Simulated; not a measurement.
# Calculated records

## Li(100) slab, 3 layers: relaxing the cell for a phonon run

The cell holds 3 atoms: 3 Li. Cell: a = 2.975 Å, b = 2.975 Å, c = 32.436 Å, α = 90.0°, β = 90.0°, γ = 90.0°. Vacuum lies along c.

```yaml
method: DFT PBE, scalar-relativistic, plane waves, PAW
program: unnamed code
settings_of_one_run: cutoff 420 eV, 12×12×1 k-mesh, Methfessel-Paxton occupations, smearing width 0.15 eV
cost: 3 runs, 10 s in all on 8 threads of Intel Xeon Platinum 8488C (Sapphire Rapids), shared host (the runs of this entry)
notes: Values taken over the cell’s volume include its vacuum. The program’s warnings: slab cell height set. The starting cell was built on a prototype and not taken from a measurement.
space_group_after_relaxation_within_0p01_a: P4/mmm
lattice_constant_a: 2.975 Å
lattice_constant_b: 2.975 Å
area_per_atom: 2.95 Å²
```

The largest force component left is 0.0015 meV/Å, within the tolerances set. The relaxation keeps the symmetry of its start, so it says nothing on stability against lower symmetry.

[Logs are printed without paths, hosts, clocks, repeated set-up lines and the standing remarks that a program may print on its own settings, such as how far it seeks lower states.]

[Hosts, paths, dates, database ids (printed as entryN), source tags and the programs' standing remarks are cut or masked in the printed files.]
